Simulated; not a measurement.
# A thicker film of RbMgF3 (001), MgF2 faces from two thinner ones

In a field along its normal an insulating film takes a dipole p. Written as a length, p/(ε₀AE), it should grow by 1 − 1/ε for each ångström added.

Set-up. Plane waves with PAW datasets (the program's set soft_2), PBE; perovskite films relaxed at a bulk in-plane lattice constant near the measured one, then held in weak fields of both signs with a dipole correction (A is the cell's area, E the outer field).

| run | distance between the outer atoms (Å) | p/(ε₀AE) (Å) |
| --- | --- | --- |
| 2 units | 8.475 | 5.982 |
| 3 units | 12.662 | 8.274 |
| 5 units | 21.040 | ? |

**Question.** What value belongs in the row marked “?”, and how far can the other rows tell?

Two rows fix a line: slope = (8.274 − 5.982) / (12.662 − 8.475) = 0.5474, intercept 1.3428. That slope means ε = 1/(1 − 0.5474) = 2.21. At 21.040 it gives 0.5474 × 21.040 + 1.3428 = 12.860 Å, beyond the rows fitted. Rounding of the rows alone allows about ±0.004 Å there; two rows can't show whether the line holds.

The run itself gives 12.861 Å: a miss of +0.001 Å, or 0.0 % of the value. The length is met to within 1 %, though ε is more sensitive than the length: the two thickest films give ε = 2.21.

**Limits.** This is the electronic response alone. A unit is one step of the cut along the normal (a plane, a pair of planes or a cell), and the layers relax along it, away from their bulk spacing where the functional's lattice constant differs from the one held.

Wall times in the study that this comes from, which may hold more runs than are used here, all on 4 threads of Arm Neoverse V1, shared host:

| run | level | formula | atoms | k-mesh | cutoff | runs | wall time |
| --- | --- | --- | --- | --- | --- | --- | --- |
| relaxation of atoms | PBE | Rb2Mg3F8 | 13 | 6×6×1 | 420 eV | 3 | 28 to 54 s each |
| SCF | PBE | Rb2Mg3F8 | 13 | 6×6×1 | 420 eV | 2 | 10 s each |
| relaxation of atoms | PBE | Rb3Mg4F11 | 18 | 6×6×1 | 420 eV | 1 | 90 s |
| SCF | PBE | Rb3Mg4F11 | 18 | 6×6×1 | 420 eV | 2 | 19 s each |
| relaxation of atoms and DOS | PBE | Rb5Mg6F17 | 28 | 6×6×1 | 420 eV | 1 | 4.8 min |
| SCF | PBE | Rb5Mg6F17 | 28 | 6×6×1 | 420 eV | 2 | 46 to 47 s each |
| relaxation of atoms | PBE | Rb5Mg6F17 | 28 | 6×6×1 | 420 eV | 2 | 2.3 min each |
| SCF and bands | PBE | RbMgF3 | 5 | 8×8×8 | 420 eV | 1 | 2.1 s |
| align-bands (post-processing) | PBE | Rb5Mg6F17 | 28 | – | – | 2 | 0.07 to 0.09 s each |
| SCF | HSE06 | RbMgF3 | 5 | 6×6×6 | 420 eV | 1 | 12 s |
